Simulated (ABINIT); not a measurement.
# BeAgBr3 (Pm-3m): zone-centre phonons

Aim: the zone-centre modes of BeAgBr3 (Pm-3m).

Method: DFT PBE, scalar-relativistic, plane waves, PseudoDojo norm-conserving pseudopotentials, in ABINIT 10.8.3.

The structure was built from a prototype and need not be the compound's stable phase.

**1. The starting structure**

The structure is cubic, space group Pm-3m (No. 221). Conventional cell: a = 4.675 Å, b = 4.675 Å, c = 4.675 Å, α = 90.00°, β = 90.00°, γ = 90.00°. Nearest to Ag lie 12 Br at 3.31 Å. Nearest to Be lie 6 Br at 2.34 Å. Br has 2 Be at 2.34 Å and 4 Ag at 3.31 Å nearest. Farther neighbours and most contacts between anions are not listed.

**2. A probe with smearing**

A first run with smearing and empty bands tells whether the crystal has a gap, which decides between fixed occupations and smearing later on.

File probe.abi:

```
# ground state
tolvrs 1.0d-08
prtden 1
prtwf 1

# basis, mesh and filling
ecut 38.0
ngkpt 4 4 4
nshiftk 1
shiftk 0.0 0.0 0.0
istwfk *1
occopt 7
tsmear 0.005
nband 31
nstep 100
diemac 9.0
prtebands 0
prtgsr 0
useylm 1

# cell and atoms
acell 8.835225523 8.835225523 8.835225523
rprim 
    1.0 0.0 0.0
    0.0 1.0 0.0
    0.0 0.0 1.0
ntypat 3
znucl 47 4 35
natom 5
typat 1 2 3 3 3
xred 
    0.0 0.0 0.0
    0.5 0.5 0.5
    0.5 0.5 0.0
    0.5 0.0 0.5
    0.0 0.5 0.5
pp_dirpath "./pseudo"
pseudos "Ag.upf, Be.upf, Br.upf"
```

Launch:

```console
$ OMP_NUM_THREADS=1 mpirun -n 4 abinit probe.abi > probe.log
```

Numbers of over 12 decimals in the logs are rounded to 6 here.

probe.abo, the main output file:

```text
[banners, grids, parts of the stress and lines that vanish by symmetry left out]
- input  file    -> probe.abi
- output file    -> probe.abo
- root for input  files -> probei
[...]
Symmetries : space group Pm -3 m (#221); Bravais cP (primitive cubic)
[...]
mpw =        7809          nfft =      125000          nkpt =          10
[...]
== DATASET  1 ==================================================================
[...]
cutoff_energies: {ecut:  38.0, pawecutdg:  -1.0, }
[...]
ETOT  1  -215.73225888998    -2.157E+02 2.076E-01 5.136E+02
 ETOT  2  -216.15343240501    -4.212E-01 4.271E-03 3.033E+02
 ETOT  3  -216.20423281594    -5.080E-02 1.508E-03 4.237E+00
 ETOT  4  -216.20455719554    -3.244E-04 5.321E-04 2.484E+00
 ETOT  5  -216.20485769420    -3.005E-04 1.386E-04 3.682E-02
[...]
ETOT  9  -216.20486111451    -1.069E-10 6.920E-06 2.054E-08
 ETOT 10  -216.20486111454    -3.024E-11 5.772E-06 6.495E-11
 At SCF step   10       vres2   =  6.49E-11 < tolvrs=  1.00E-08 =>converged.
[...]
sigma(1 1)= -2.42428199E-04  sigma(3 2)=  0.00000000E+00
  sigma(2 2)= -2.42428199E-04  sigma(3 1)=  0.00000000E+00
  sigma(3 3)= -2.42428199E-04  sigma(2 1)=  0.00000000E+00
[...]
convergence: {deltae: -3.024E-11, res2:  6.495E-11, residm:  5.772E-06, diffor: null, }
etotal    :  -2.16204861E+02
[...]
sigma(1 1)= -2.42428199E-04  sigma(3 2)=  0.00000000E+00
  sigma(2 2)= -2.42428199E-04  sigma(3 1)=  0.00000000E+00
  sigma(3 3)= -2.42428199E-04  sigma(2 1)=  0.00000000E+00
[...]
- sigma(1 1)= -7.13248385E+00  sigma(3 2)=  0.00000000E+00
- sigma(2 2)= -7.13248385E+00  sigma(3 1)=  0.00000000E+00
- sigma(3 3)= -7.13248385E+00  sigma(2 1)=  0.00000000E+00
[...]
fcart     -0.0000000000E+00 -0.0000000000E+00 -0.0000000000E+00
           strten     -2.4242819854E-04 -2.4242819854E-04 -2.4242819854E-04
================================================================================

[key lines of the parts left out:]
pressure_GPa:   7.1325E+00
```

Wall time 34 s (4 MPI ranks of Arm Neoverse V1, shared host).

Read from the output:

* volume per atom: 20.44 Å³
* pressure: 7.132 GPa
* gap on the k-mesh: 0 eV

No gap opens on this mesh, so smearing is kept; the printed pressure holds the stress of the finite basis too.

**3. Rough relaxation**

The typed start is rough, so a first relaxation with smearing and loose thresholds takes it towards rest cheaply.

File prerelax.abi:

```
# relaxation
ionmov 2
optcell 2
dilatmx 1.15
chkdilatmx 0
ntime 40
tolmxf 3.0d-04
tolvrs 1.0d-10
prtwf 0
prtden 0
chksymtnons 0

# basis, mesh and filling
ecut 38.0
ecutsm 3.0
ngkpt 4 4 4
nshiftk 1
shiftk 0.0 0.0 0.0
istwfk *1
occopt 7
tsmear 0.005
nband 31
nstep 100
diemac 1000000.0
prtebands 0
prtgsr 0
useylm 1

# cell and atoms
acell 8.835225523 8.835225523 8.835225523
rprim 
    1.0 0.0 0.0
    0.0 1.0 0.0
    0.0 0.0 1.0
ntypat 3
znucl 47 4 35
natom 5
typat 1 2 3 3 3
xred 
    0.0 0.0 0.0
    0.5 0.5 0.5
    0.5 0.5 0.0
    0.5 0.0 0.5
    0.0 0.5 0.5
pp_dirpath "./pseudo"
pseudos "Ag.upf, Be.upf, Br.upf"
```

Launch:

```console
$ OMP_NUM_THREADS=1 mpirun -n 4 abinit prerelax.abi > prerelax.log
```

prerelax.abo, the main output file:

```text
[banners, grids, parts of the stress and lines that vanish by symmetry left out]
- input  file    -> prerelax.abi
- output file    -> prerelax.abo
- root for input  files -> prerelaxi
[...]
Symmetries : space group Pm -3 m (#221); Bravais cP (primitive cubic)
[...]
mpw =       11808          nfft =      216000          nkpt =          10
[...]
== DATASET  1 ==================================================================
[...]
cutoff_energies: {ecut:  38.0, pawecutdg:  -1.0, }
[...]
ETOT  1  -215.70274888205    -2.157E+02 1.532E-01 9.855E+02
 ETOT  2  -216.15267675180    -4.499E-01 1.940E-02 4.592E+02
 ETOT  3  -216.20377509621    -5.110E-02 2.101E-03 6.049E+00
 ETOT  4  -216.20399895435    -2.239E-04 1.070E-03 3.451E+00
 ETOT  5  -216.20426532893    -2.664E-04 8.162E-04 6.833E-02
[...]
At SCF step   11       vres2   =  1.44E-11 < tolvrs=  1.00E-10 =>converged.
[...]
ETOT 10  -216.21590590728    -1.239E-11 4.120E-07 2.081E-12
 At SCF step   10       vres2   =  2.08E-12 < tolvrs=  1.00E-10 =>converged.
[...]
sigma(1 1)= -1.02145153E-07  sigma(3 2)=  0.00000000E+00
  sigma(2 2)= -1.02145153E-07  sigma(3 1)=  0.00000000E+00
  sigma(3 3)= -1.02145153E-07  sigma(2 1)=  0.00000000E+00
[...]
convergence: {deltae: -1.239E-11, res2:  2.081E-12, residm:  4.120E-07, diffor: null, }
etotal    :  -2.16215906E+02
[...]
At Broyd/MD step   5, gradients are converged :
[...]
sigma(1 1)= -1.02145153E-07  sigma(3 2)=  0.00000000E+00
  sigma(2 2)= -1.02145153E-07  sigma(3 1)=  0.00000000E+00
  sigma(3 3)= -1.02145153E-07  sigma(2 1)=  0.00000000E+00
[...]
- sigma(1 1)= -3.00521415E-03  sigma(3 2)=  0.00000000E+00
- sigma(2 2)= -3.00521415E-03  sigma(3 1)=  0.00000000E+00
- sigma(3 3)= -3.00521415E-03  sigma(2 1)=  0.00000000E+00
[...]
fcart     -0.0000000000E+00 -0.0000000000E+00 -0.0000000000E+00
           strten     -1.0214515265E-07 -1.0214515266E-07 -1.0214515265E-07
================================================================================

[key lines of the parts left out:]
pressure_GPa:   3.0052E-03
Total energy (etotal) [Ha]= -2.16215905907278E+02
```

Elapsed: 4.4 min, on 4 MPI ranks.

Step by step:

```tsv
step	energy less that of the first step (eV)	largest force (eV/Å)	volume (Å³)
1	0.0000	0.0000	102.20
2	-0.0977	0.0000	104.55
3	-0.3107	0.0000	115.32
4	-0.3166	0.0000	117.34
5	-0.3167	0.0000	117.68
```

```tsv
conventional cell, symmetrised	before	after	change
a (Å)	4.675	4.900	+4.8 %
b (Å)	4.675	4.900	+4.8 %
c (Å)	4.675	4.900	+4.8 %
volume (Å³/atom)	20.44	23.54	+15.1 %
```

Final coordinates:

```
Ag Be Br
1.0
     4.90036    0.00000    0.00000
     0.00000    4.90036    0.00000
     0.00000    0.00000    4.90036
Ag Be Br
1 1 3
Cartesian
  0.0000 0.0000 0.0000
  2.4502 2.4502 2.4502
  2.4502 2.4502 0.0000
  2.4502 0.0000 2.4502
  0.0000 2.4502 2.4502
```

Numbers from this step:

```
volume per atom   : 23.54 Å³
pressure          : 0.003005 GPa
gap on the k-mesh : 0.3358 eV
```

The volume changes by +15.1 % in this run and stands +15.1 % from the first cell.

**4. Rough relaxation**

The cell changed much, so the rough relaxation is repeated on a basis made for the new cell.

prerelax.abi, as its differences from that of step 3:

```diff
@@ -29,3 +29,3 @@
 # cell and atoms
-acell 8.835225523 8.835225523 8.835225523
+acell 9.2603431 9.2603431 9.2603431
 rprim
```

prerelax.abo, the main output file:

```text
[banners, grids, parts of the stress and lines that vanish by symmetry left out]
- input  file    -> prerelax.abi
- output file    -> prerelax.abo
- root for input  files -> prerelaxi
[...]
Symmetries : space group Pm -3 m (#221); Bravais cP (primitive cubic)
[...]
mpw =       13558          nfft =      216000          nkpt =          10
[...]
== DATASET  1 ==================================================================
[...]
cutoff_energies: {ecut:  38.0, pawecutdg:  -1.0, }
[...]
ETOT  1  -215.48060108466    -2.155E+02 1.373E-01 2.144E+03
 ETOT  2  -216.03664922541    -5.560E-01 2.355E-03 1.514E+03
 ETOT  3  -216.21004141892    -1.734E-01 9.332E-04 9.995E+01
 ETOT  4  -216.21331119872    -3.270E-03 3.921E-04 3.438E+01
 ETOT  5  -216.21584391297    -2.533E-03 4.470E-04 1.425E+00
[...]
ETOT 11  -216.21590590726     6.054E-12 1.287E-05 5.617E-10
 ETOT 12  -216.21590590725     7.560E-12 9.618E-06 6.898E-11
 At SCF step   12       vres2   =  6.90E-11 < tolvrs=  1.00E-10 =>converged.
[...]
sigma(1 1)= -1.03315605E-07  sigma(3 2)=  0.00000000E+00
  sigma(2 2)= -1.03315605E-07  sigma(3 1)=  0.00000000E+00
  sigma(3 3)= -1.03315605E-07  sigma(2 1)=  0.00000000E+00
[...]
convergence: {deltae:  7.560E-12, res2:  6.898E-11, residm:  9.618E-06, diffor: null, }
etotal    :  -2.16215906E+02
[...]
At Broyd/MD step   1, gradients are converged :
[...]
sigma(1 1)= -1.03315605E-07  sigma(3 2)=  0.00000000E+00
  sigma(2 2)= -1.03315605E-07  sigma(3 1)=  0.00000000E+00
  sigma(3 3)= -1.03315605E-07  sigma(2 1)=  0.00000000E+00
[...]
- sigma(1 1)= -3.03965005E-03  sigma(3 2)=  0.00000000E+00
- sigma(2 2)= -3.03965005E-03  sigma(3 1)=  0.00000000E+00
- sigma(3 3)= -3.03965005E-03  sigma(2 1)=  0.00000000E+00
[...]
fcart     -0.0000000000E+00 -0.0000000000E+00 -0.0000000000E+00
           strten     -1.0331560541E-07 -1.0331560541E-07 -1.0331560541E-07
================================================================================

[key lines of the parts left out:]
pressure_GPa:   3.0397E-03
Total energy (etotal) [Ha]= -2.16215905907253E+02
```

Elapsed: 61 s, on 4 MPI ranks.

Little changed from the start: no atom moved by 0.005 Å and no cell edge by 0.1 %.

Numbers from this step:

```yaml
pressure: 0.003040 GPa
```

The volume changes by +0.0 % in this run and stands +15.1 % from the first cell.

**5. Relaxation**

The harmonic expansion needs vanishing forces, and a free crystal bears no stress, so cell and atoms are brought to rest. Stress is more sensitive to the basis than forces are: the last 3 Ha under the cutoff are smoothed with ecutsm, and the cutoff is raised above that of the later runs.

relax.abi, as its differences from prerelax.abi of step 4:

```diff
@@ -3,7 +3,6 @@
 optcell 2
-dilatmx 1.15
-chkdilatmx 0
+dilatmx 1.08
 ntime 40
-tolmxf 3.0d-04
-tolvrs 1.0d-10
+tolmxf 1.0d-05
+tolvrs 1.0d-14
 prtwf 0
@@ -13,5 +12,5 @@
 # basis, mesh and filling
-ecut 38.0
+ecut 47.0
 ecutsm 3.0
-ngkpt 4 4 4
+ngkpt 6 6 6
 nshiftk 1
@@ -19,4 +18,4 @@
 istwfk *1
-occopt 7
-tsmear 0.005
+occopt 3
+tsmear 0.01
 nband 31
```

Launch:

```console
$ OMP_NUM_THREADS=1 mpirun -n 4 abinit relax.abi > relax.log
```

relax.abo, the main output file:

```text
[banners, grids, parts of the stress and lines that vanish by symmetry left out]
- input  file    -> relax.abi
- output file    -> relax.abo
- root for input  files -> relaxi
[...]
Symmetries : space group Pm -3 m (#221); Bravais cP (primitive cubic)
[...]
mpw =       15515          nfft =      262144          nkpt =          20
[...]
== DATASET  1 ==================================================================
[...]
cutoff_energies: {ecut:  47.0, pawecutdg:  -1.0, }
[...]
ETOT  1  -215.49555591892    -2.155E+02 1.483E-01 2.621E+03
 ETOT  2  -216.03600955625    -5.405E-01 2.376E-02 2.007E+03
 ETOT  3  -216.21234755256    -1.763E-01 3.111E-03 1.312E+02
 ETOT  4  -216.21600238919    -3.655E-03 1.831E-03 4.510E+01
 ETOT  5  -216.21865822348    -2.656E-03 1.509E-03 1.667E+00
[...]
At SCF step   15       vres2   =  6.80E-17 < tolvrs=  1.00E-14 =>converged.
[...]
sigma(1 1)=  3.38433467E-06  sigma(3 2)=  0.00000000E+00
  sigma(2 2)=  3.38433467E-06  sigma(3 1)=  0.00000000E+00
  sigma(3 3)=  3.38433467E-06  sigma(2 1)=  0.00000000E+00
[...]
convergence: {deltae:  3.325E-12, res2:  6.800E-17, residm:  3.041E-05, diffor: null, }
etotal    :  -2.16218723E+02
[...]
ETOT  1  -216.21871227581    -2.162E+02 1.682E-04 1.599E-01
[...]
At SCF step   11       vres2   =  4.50E-16 < tolvrs=  1.00E-14 =>converged.
[...]
sigma(1 1)=  2.98989137E-06  sigma(3 2)=  0.00000000E+00
  sigma(2 2)=  2.98989137E-06  sigma(3 1)=  0.00000000E+00
  sigma(3 3)=  2.98989137E-06  sigma(2 1)=  0.00000000E+00
[...]
convergence: {deltae: -2.285E-11, res2:  4.499E-16, residm:  2.156E-05, diffor: null, }
etotal    :  -2.16218724E+02
[...]
ETOT  1  -216.21807712429    -2.162E+02 3.408E-05 9.047E+00
[...]
ETOT 11  -216.21872658014     9.265E-12 1.208E-07 1.919E-14
 ETOT 12  -216.21872658016    -2.336E-11 4.991E-07 4.613E-16
 At SCF step   12       vres2   =  4.61E-16 < tolvrs=  1.00E-14 =>converged.
[...]
sigma(1 1)= -1.12805765E-08  sigma(3 2)=  0.00000000E+00
  sigma(2 2)= -1.12805765E-08  sigma(3 1)=  0.00000000E+00
  sigma(3 3)= -1.12805765E-08  sigma(2 1)=  0.00000000E+00
[...]
convergence: {deltae: -2.336E-11, res2:  4.613E-16, residm:  4.991E-07, diffor: null, }
etotal    :  -2.16218727E+02
[...]
At Broyd/MD step   3, gradients are converged :
[...]
sigma(1 1)= -1.12805765E-08  sigma(3 2)=  0.00000000E+00
  sigma(2 2)= -1.12805765E-08  sigma(3 1)=  0.00000000E+00
  sigma(3 3)= -1.12805765E-08  sigma(2 1)=  0.00000000E+00
[...]
- sigma(1 1)= -3.31886018E-04  sigma(3 2)=  0.00000000E+00
- sigma(2 2)= -3.31886018E-04  sigma(3 1)=  0.00000000E+00
- sigma(3 3)= -3.31886018E-04  sigma(2 1)=  0.00000000E+00
[...]
fcart     -0.0000000000E+00 -0.0000000000E+00 -0.0000000000E+00
           strten     -1.1280576463E-08 -1.1280576454E-08 -1.1280576456E-08
================================================================================

[key lines of the parts left out:]
pressure_GPa:   3.3189E-04
Total energy (etotal) [Ha]= -2.16218726580164E+02
```

Elapsed: 5.3 min, on 4 MPI ranks; 21 min of CPU time.

Little changed from the start: no atom moved by 0.005 Å and no cell edge by 0.1 %.

This step gave:

```yaml
volume_per_atom: 23.47 Å³
pressure: 3.32e-4 GPa
gap_on_the_k_mesh: 0.3752 eV
```

The volume changes by -0.3 % in this run and stands +14.8 % from the first cell.

**6. Ground state**

The response is built on these wavefunctions, so the potential is converged far more tightly than an energy would need. Smearing stays on, as the first look found no gap above 0.3 eV.

File gs.abi:

```
# ground state
tolvrs 1.0d-16
prtden 1
prtwf 1

# basis, mesh and filling
ecut 38.0
ngkpt 6 6 6
nshiftk 1
shiftk 0.0 0.0 0.0
istwfk *1
occopt 3
tsmear 0.01
nband 31
nstep 100
diemac 1000000.0
prtebands 0
prtgsr 0
useylm 1

# cell and atoms
acell 9.252294712 9.252294712 9.252294712
rprim 
    1.0 0.0 0.0
    0.0 1.0 0.0
    0.0 0.0 1.0
ntypat 3
znucl 47 4 35
natom 5
typat 1 2 3 3 3
xred 
    0.0 0.0 0.0
    0.5 0.5 0.5
    0.5 0.5 0.0
    0.5 0.0 0.5
    0.0 0.5 0.5
pp_dirpath "./pseudo"
pseudos "Ag.upf, Be.upf, Br.upf"
```

Launch:

```console
$ OMP_NUM_THREADS=1 mpirun -n 4 abinit gs.abi > gs.log
```

gs.abo, the main output file:

```text
[banners, grids, parts of the stress and lines that vanish by symmetry left out]
- input  file    -> gs.abi
- output file    -> gs.abo
- root for input  files -> gsi
[...]
Symmetries : space group Pm -3 m (#221); Bravais cP (primitive cubic)
[...]
mpw =        9008          nfft =      157464          nkpt =          20
[...]
== DATASET  1 ==================================================================
[...]
cutoff_energies: {ecut:  38.0, pawecutdg:  -1.0, }
[...]
ETOT  1  -215.60335314350    -2.156E+02 1.385E-01 1.210E+03
 ETOT  2  -216.09173109256    -4.884E-01 4.338E-03 8.136E+02
 ETOT  3  -216.21515728214    -1.234E-01 5.444E-03 4.068E+01
 ETOT  4  -216.21672573961    -1.568E-03 1.045E-03 1.476E+01
 ETOT  5  -216.21821275595    -1.487E-03 1.072E-03 3.468E-01
[...]
ETOT 14  -216.21823554164    -2.575E-11 2.037E-05 6.926E-15
 ETOT 15  -216.21823554162     2.063E-11 7.071E-06 3.812E-17
 At SCF step   15       vres2   =  3.81E-17 < tolvrs=  1.00E-16 =>converged.
[...]
sigma(1 1)=  9.38311234E-06  sigma(3 2)=  0.00000000E+00
  sigma(2 2)=  9.38311234E-06  sigma(3 1)=  0.00000000E+00
  sigma(3 3)=  9.38311234E-06  sigma(2 1)=  0.00000000E+00
[...]
convergence: {deltae:  2.063E-11, res2:  3.812E-17, residm:  7.071E-06, diffor: null, }
etotal    :  -2.16218236E+02
[...]
sigma(1 1)=  9.38311234E-06  sigma(3 2)=  0.00000000E+00
  sigma(2 2)=  9.38311234E-06  sigma(3 1)=  0.00000000E+00
  sigma(3 3)=  9.38311234E-06  sigma(2 1)=  0.00000000E+00
[...]
- sigma(1 1)=  2.76060696E-01  sigma(3 2)=  0.00000000E+00
- sigma(2 2)=  2.76060696E-01  sigma(3 1)=  0.00000000E+00
- sigma(3 3)=  2.76060696E-01  sigma(2 1)=  0.00000000E+00
[...]
fcart     -0.0000000000E+00 -0.0000000000E+00 -0.0000000000E+00
           strten      9.3831123369E-06  9.3831123369E-06  9.3831123369E-06
================================================================================

[key lines of the parts left out:]
pressure_GPa:  -2.7606E-01
```

The job ended after 88 s (4 MPI ranks).

Read from the output:

| Quantity | Value |
| --- | --- |
| pressure | -0.2761 GPa |
| gap on the k-mesh | 0.3763 eV |

The cell stands at -0.28 GPa: the relaxation ran with a smoothed and higher cutoff, and the difference is a stress of the finite basis.

(Continued in part 2 of 4.)

[Host names and launcher messages were left out of these logs when they were recorded.]

[Logs are printed without paths, hosts, clocks, repeated set-up lines and the standing remarks that a program may print on its own settings, such as how far it seeks lower states.]

[Hosts, paths, dates, database ids (printed as entryN), source tags and the programs' standing remarks are cut or masked in the printed files.]
